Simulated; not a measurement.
# Simulated STM of Ni(100)-c(2x2)-Te, hollow site, part 3 of 4

Aim: Tersoff-Hamann images and vacuum spectra of Ni(100)-c(2x2)-Te, hollow site.

Plane-wave DFT, PBE-D3(BJ), built-in PAW (the session's first sound run).

So far, work function, upper face (eV): step 2 (relaxing the slab) 4.12.

### 3. Images and spectra (continued)

Level of this step: plane-wave DFT, PBE-D3(BJ), built-in PAW; Tersoff-Hamann images.

Band density in the ca plane at fractional y = 0.000, with atoms of Ni and Te within 0.2 Å of it.

Values in Å⁻³, 5 rows by 16 columns, each cell a mean:
```
0.0 0.0 0.0 1.2 0.3 0.0 0.1 1.1 0.0 0.0 0.0 0.0 0.0 0.0 0.0 0.0
0.0 0.5 0.5 0.0 0.0 0.7 0.1 0.0 0.0 0.0 0.0 0.0 0.0 0.0 0.0 0.0
0.0 2.0 2.6 0.0 0.1 3.3 0.2 0.0 0.0 0.0 0.0 0.0 0.0 0.0 0.0 0.0
0.0 0.2 0.2 0.1 0.1 0.2 0.1 0.1 0.0 0.0 0.0 0.0 0.0 0.0 0.0 0.0
0.0 0.0 0.0 2.2 0.6 0.0 0.2 2.0 0.0 0.0 0.0 0.0 0.0 0.0 0.0 0.0
```
Columns run along c (16.0 Å, from fractional 0.27 to 0.93 of the cell), rows up along a (3.5 Å). Atoms in or near the plane, at fractional coordinates: Ni at (0.35, 0.50), Ni at (0.42, 0.00), Ni at (0.49, 0.50), Ni at (0.57, 0.00), Te at (0.64, 0.50).

By hand: a state at energy E under a flat barrier decays with κ = 0.512 √(barrier in eV) Å⁻¹. For the window at +0.3 V the mean barrier is 4.10 − (+0.15) = 3.95 eV, so κ = 1.02 Å⁻¹ for states at the zone centre; the fit gives 1.08 Å⁻¹. It is larger, as for states with momentum along the surface, which decay faster.

Over the biases and setpoints the corrugation runs from 0.038 to 0.46 Å.

### 4. Another functional: hamiltonian.xc = "lda"

This step: plane-wave DFT, LDA, built-in PAW; Tersoff-Hamann images, but for the change named below.

The geometry is kept and the functional is LDA; other changes against the main runs: but for the change named below files and no dispersion term, which doesn't act on the electrons.

File input.yaml:

```yaml
crystal:
  lattice:
    - [3.52, 0.0, 0.0]
    - [0.0, 3.52, 0.0]
    - [0.0, 0.0, 24.2903173879]
  atoms:
    - { symbol: Ni, position: [0.0, 0.5, 0.3499336737], spin: 0.7 }
    - { symbol: Ni, position: [0.5, 0.0, 0.3499336737], spin: 0.7 }
    - { symbol: Ni, position: [0.0, 0.0, 0.4223905285], spin: 0.7 }
    - { symbol: Ni, position: [0.5, 0.5, 0.4223905285], spin: 0.7 }
    - { symbol: Ni, position: [0.0, 0.5, 0.4929899503], spin: 0.7 }
    - { symbol: Ni, position: [0.5, 0.0, 0.4939515492], spin: 0.7 }
    - { symbol: Ni, position: [0.0, 0.0, 0.5654842348], spin: 0.7 }
    - { symbol: Ni, position: [0.5, 0.5, 0.5654842348], spin: 0.7 }
    - { symbol: Te, position: [0.5, 0.0, 0.6390243009] }
magnetization:
  spin_polarized: true
kpoints:
  mp_grid: { grid: [18, 18, 1] }
hamiltonian:
  xc: lda
scf:
  occupations: { method: fermi_dirac, width: 0.05 }
  convergence: { dr2_threshold: 1.0e-09 }
  n_extra_bands: 20
efield:
  axis: 3
  dipole_correction: true
  ramp_position: 0.97
  ramp_width: 0.06
output:
  band_densities: [{ e_range: [-1.0, 0] }, { e_range: [0, 1.0] }]
  write_potential: true
  write_density: true
  volumetric_format: npy
```

On the command line:

```console
$ dft run input.yaml --threads 4 --pin off --max-ram 12288MiB --backend cpu --events-out ev --progress --plain --runs-dir out
```

Numbers of over 12 decimals in the logs are rounded to 6 here.

Output:

```text
[...]
Crystal: 9 atoms, lattice volume = 300.967 Å³
Basis set: ecut = 420 eV, 5885 PW (Γ)
Bands: 100, of which v1, the nominal top of the filled ones, is band 80 counted from 1 (79 counted from 0)
Symmetry: 8 space group operations
k-points: 55 of 324
[...]
Starting moments: Σ|m| = 5.6 μB on 8 of 9 sites
[...]
SCF iter   1: F=—  HF=-53003.944567 eV  |F-HF|=—  |Δ(HF+E_count)|=         —  Δρ=2.71e-2 (↑2.63e-2 ↓2.71e-2)  dr2=2.43e1  dr2_m=1.02e0  M=5.126 μB ∫|m|=5.391 μB  β_m=1.00  ethr=3.10e-3  p=0.000 e·Å  D=1.07e-6 V/Å  ΔV_dip=-0.00 eV  dr2_dipole=4.10e0  V_vac-E_F(+/−)=7.13/7.13 eV  ⟨swp⟩=10.0  Hψ=55722  notcnv=0  defer=435
[...]
SCF iter  25: F=-53011.835383 eV  HF=-53011.835383 eV  |F-HF|=4.95e-10  |Δ(HF+E_count)|=  7.28e-12  Δρ=6.12e-8 (↑1.15e-8 ↓6.12e-8)  dr2=3.83e-11  dr2_m=2.58e-12  M=4.361 μB ∫|m|=4.810 μB  ethr=1.00e-12  p=0.063 e·Å  D=3.80e-2 V/Å  ΔV_dip=-0.92 eV  dr2_dipole=2.10e-12  V_vac-E_F(+/−)=4.35/5.28 eV  ⟨swp⟩=1.2  Hψ=22576  notcnv=0
SCF 1 converged in 25 iterations: F = -53011.835383 eV  dr2 = 3.83e-11
[...]
SCF converged after 25 iterations
an eigenvalue changed by more than its tolerance at an iteration that met the thresholds in force, so the SCF went on 3 times, its first undamped step at iteration 22: the last check found none over its tolerance
Magnetization: 4.3611 μB (82.1806 up, 77.8194 down)
Absolute magnetization: 4.8148 μB (∫|ρ↑−ρ↓|, with the PAW one-centre terms)
[...]
Per-site moments (μB) at R_I (Å): [(0.720652, 1.026719), (0.770238, 1.026719), (0.656480, 1.013644), (0.656480, 1.013644), (0.657988, 1.013644), (0.476779, 1.020192), (0.289248, 1.020192), (0.289248, 1.020192), (0.011153, 1.034422)]
Free energy (F): -53011.835383 eV
[...]
Internal energy: -53011.709973 eV  (E = F + TS)
E sigma→0 (E₀):  -53011.772678 eV
Entropy (-TS):   -0.125410 eV (-13.934 meV/atom)
Fermi energy:    3.228108 eV
Dipole field:    D = 0.038024 V/Å  (p = 0.063244 e·Å, saw-weighted, corrected)
Work function:   Φ+ = 4.3545 eV   Φ− = 5.2781 eV
[...]
--- Band table (eV; the first three rows and the last of 110) ---
  k-point 0 ↑: bands = [... 76 lower, 2.7224, 2.7408, 2.8425, 2.8777, 3.0221, 3.0716, 3.8940, 3.8940, ... 16 higher]
  k-point 1 ↑: bands = [... 76 lower, 2.7301, 2.7483, 2.7996, 2.8471, 2.9824, 3.0371, 3.7247, 3.9539, ... 16 higher]
  k-point 2 ↑: bands = [... 76 lower, 2.6877, 2.7224, 2.7833, 2.8953, 2.9615, 2.9762, 3.3651, 4.0907, ... 16 higher]
  k-point 54 ↓: bands = [... 76 lower, 3.2203, 3.2661, 3.3747, 3.3747, 3.4444, 3.8333, 4.0069, 4.0069, ... 16 higher]
--- Band densities, each state counted as filled ---
  window                                       electrons  max residual (eV)  cut levels
  e_range: [-1, 0]                  9.277778 + 10.780864             3.5e-6           0
  e_range: [0, 1]                    1.935185 + 5.780864             4.9e-4           0
```

Wall time 4.1 min (4 threads of Arm Neoverse V2, shared host); peak memory 3.3 GiB; 16 min of CPU time.

This step gave:

```yaml
energy_at_zero_smearing: -53011.7727 eV
total_moment: 4.361 μB
work_function_upper_face: 4.355 eV
work_function_lower_face: 5.278 eV
dipole_along_the_normal: 0.06324 e·Å
decay_constant_at_minus_1_v: 1.205 Å⁻¹
decay_constant_at_plus_1_v: 1.100 Å⁻¹
step_between_the_vacuum_levels: -0.9236 eV
```

Tip height over the top atom over a1 and a2. Constant current at the density 1.372e-04 e/Å^3, sample bias -1 V.

Ten even steps from '_' (2.84 Å) to '@' (3.12 Å):
```
==++++++**####%%%%@@@@@@@@@@@@@@%%%%####**++++++
====++++****##%%%%@@@@@@@@@@@@@@%%%%##****++++==
======++++**####%%%%@@@@@@@@@@%%%%####**++++====
--======++****####%%%%%%%%%%%%%%####****++======
------====++****####%%%%%%%%%%####****++====----
::::----====++****##############****++====----::
::::::----====++******######******++====----::::
......::----====++++**********++++====----::....
____....::----====++++++++++++++====----::....__
______....::----====++++++++++====----::....____
________..::::--======++++++======--::::..______
________..::::----======++======----::::..______
________..::::--======++++++======--::::..______
______....::----====++++++++++====----::....____
____....::----====++++++++++++++====----::....__
......::----====++++**********++++====----::....
::::::----====++******######******++====----::::
::::----====++****##############****++====----::
------====++****####%%%%%%%%%%####****++====----
--======++****####%%%%%%%%%%%%%%####****++======
======++++**####%%%%@@@@@@@@@@%%%%####**++++====
====++++****##%%%%@@@@@@@@@@@@@@%%%%##****++++==
==++++++**####%%%%@@@@@@@@@@@@@@%%%%####**++++++
++++++++**####%%%%@@@@@@@@@@@@@@%%%%####**++++++
```
Columns: a1 from 0 to 0.958; rows upwards: a2 from 0 to 0.958.

Tip height over the top atom over a1 and a2. Constant current at the density 1.482e-04 e/Å^3, sample bias -1 V, tip polarisation 0.4 along the up spin.

Ten even steps from '0' (2.85 Å) to '9' (3.12 Å):
```
555567788999999988776555
445566788999999988766554
444556778899999887765544
444456677888888877665444
333445667788888776654433
223344566777777766544332
222334456667776665443322
111233445566666554433211
011123344555655544332111
000112334455555443321100
000112234445554443221100
000012234445554443221000
000112234445554443221100
000112334455555443321100
011123344555655544332111
111233445566666554433211
222334456667776665443322
223344566777777766544332
333445667788888776654433
444456677888888877665444
444556778899999887765544
445566788999999988766554
555567788999999988776555
555667788999999988776655
```
Columns: a1 from 0 to 0.958; rows upwards: a2 from 0 to 0.958.

Tip height over the top atom over a1 and a2. Constant current at the density 2.764e-04 e/Å^3, sample bias +1 V.

Ten even steps from '_' (2.83 Å) to '@' (3.11 Å):
```
++++****####%%%%@@@@@@@@@@@@@@@@@@%%%%####****++
++++++****##%%%%@@@@@@@@@@@@@@@@@@%%%%##****++++
++++++****####%%%%@@@@@@@@@@@@@@%%%%####****++++
====++++****####%%%%@@@@@@@@@@%%%%####****++++==
======++++****####%%%%%%%%%%%%%%####****++++====
------====++****####%%%%%%%%%%####****++====----
::::----====++****##############****++====----::
....::::--====++******######******++====--::::..
......::::--==++++**************++++==--::::....
____....::----==++++++******++++++==----::....__
______....::--====++++++**++++++====--::....____
______....::--====++++++++++++++====--::....____
______....::--====++++++**++++++====--::....____
____....::----==++++++******++++++==----::....__
......::::--==++++**************++++==--::::....
....::::--====++******######******++====--::::..
::::----====++****##############****++====----::
------====++****####%%%%%%%%%%####****++====----
======++++****####%%%%%%%%%%%%%%####****++++====
====++++****####%%%%@@@@@@@@@@%%%%####****++++==
++++++****####%%%%@@@@@@@@@@@@@@%%%%####****++++
++++++****##%%%%@@@@@@@@@@@@@@@@@@%%%%##****++++
++++****####%%%%@@@@@@@@@@@@@@@@@@%%%%####****++
++******####%%%%@@@@@@@@@@@@@@@@@@%%%%####******
```
Columns: a1 from 0 to 0.958; rows upwards: a2 from 0 to 0.958.

Tip height over the top atom over a1 and a2. Constant current at the density 2.727e-04 e/Å^3, sample bias +1 V, tip polarisation 0.4 along the up spin.

Values in Å, 12 rows by 16 columns, each cell a mean:
```
2.99 2.99 3.02 3.04 3.06 3.08 3.10 3.11 3.11 3.11 3.10 3.08 3.05 3.03 3.01 2.99
2.96 2.97 3.00 3.02 3.05 3.07 3.09 3.09 3.10 3.09 3.08 3.06 3.04 3.01 2.99 2.97
2.93 2.94 2.96 2.99 3.02 3.04 3.06 3.07 3.07 3.07 3.05 3.03 3.00 2.98 2.95 2.93
2.88 2.89 2.92 2.95 2.98 3.00 3.03 3.04 3.04 3.03 3.02 3.00 2.97 2.94 2.91 2.89
2.84 2.85 2.88 2.91 2.94 2.97 2.99 3.00 3.01 3.00 2.99 2.96 2.93 2.90 2.87 2.85
2.82 2.83 2.86 2.89 2.93 2.95 2.98 2.99 2.99 2.99 2.97 2.95 2.91 2.88 2.84 2.82
2.83 2.84 2.86 2.89 2.93 2.96 2.98 2.99 3.00 2.99 2.97 2.95 2.92 2.89 2.85 2.83
2.86 2.87 2.90 2.93 2.96 2.99 3.01 3.02 3.02 3.02 3.00 2.98 2.95 2.92 2.89 2.87
2.91 2.92 2.94 2.97 3.00 3.02 3.04 3.05 3.06 3.05 3.04 3.02 2.99 2.96 2.93 2.91
2.95 2.96 2.98 3.00 3.03 3.05 3.07 3.08 3.09 3.08 3.07 3.05 3.02 3.00 2.97 2.95
2.98 2.99 3.01 3.03 3.06 3.08 3.09 3.10 3.11 3.10 3.09 3.07 3.05 3.02 3.00 2.98
2.99 3.00 3.02 3.04 3.07 3.09 3.10 3.11 3.12 3.11 3.10 3.08 3.06 3.04 3.01 3.00
```
Columns: a1 from 0 to 0.958; rows upwards: a2 from 0 to 0.958.

Site moment by atom:

```
atom  site moment (μB)
 Ni1             0.721
 Ni2             0.770
 Ni3             0.656
 Ni4             0.656
 Ni5             0.658
 Ni6             0.477
 Ni7             0.289
 Ni8             0.289
 Te9             0.011
```

The work function comes to 4.35 eV, +0.26 eV from the first level.

(Part 3 of 4 ends here.)

[Logs are printed without paths, hosts, clocks, repeated set-up lines and the standing remarks that a program may print on its own settings, such as how far it seeks lower states.]

[Hosts, paths, dates, database ids (printed as entryN), source tags and the programs' standing remarks are cut or masked in the printed files.]
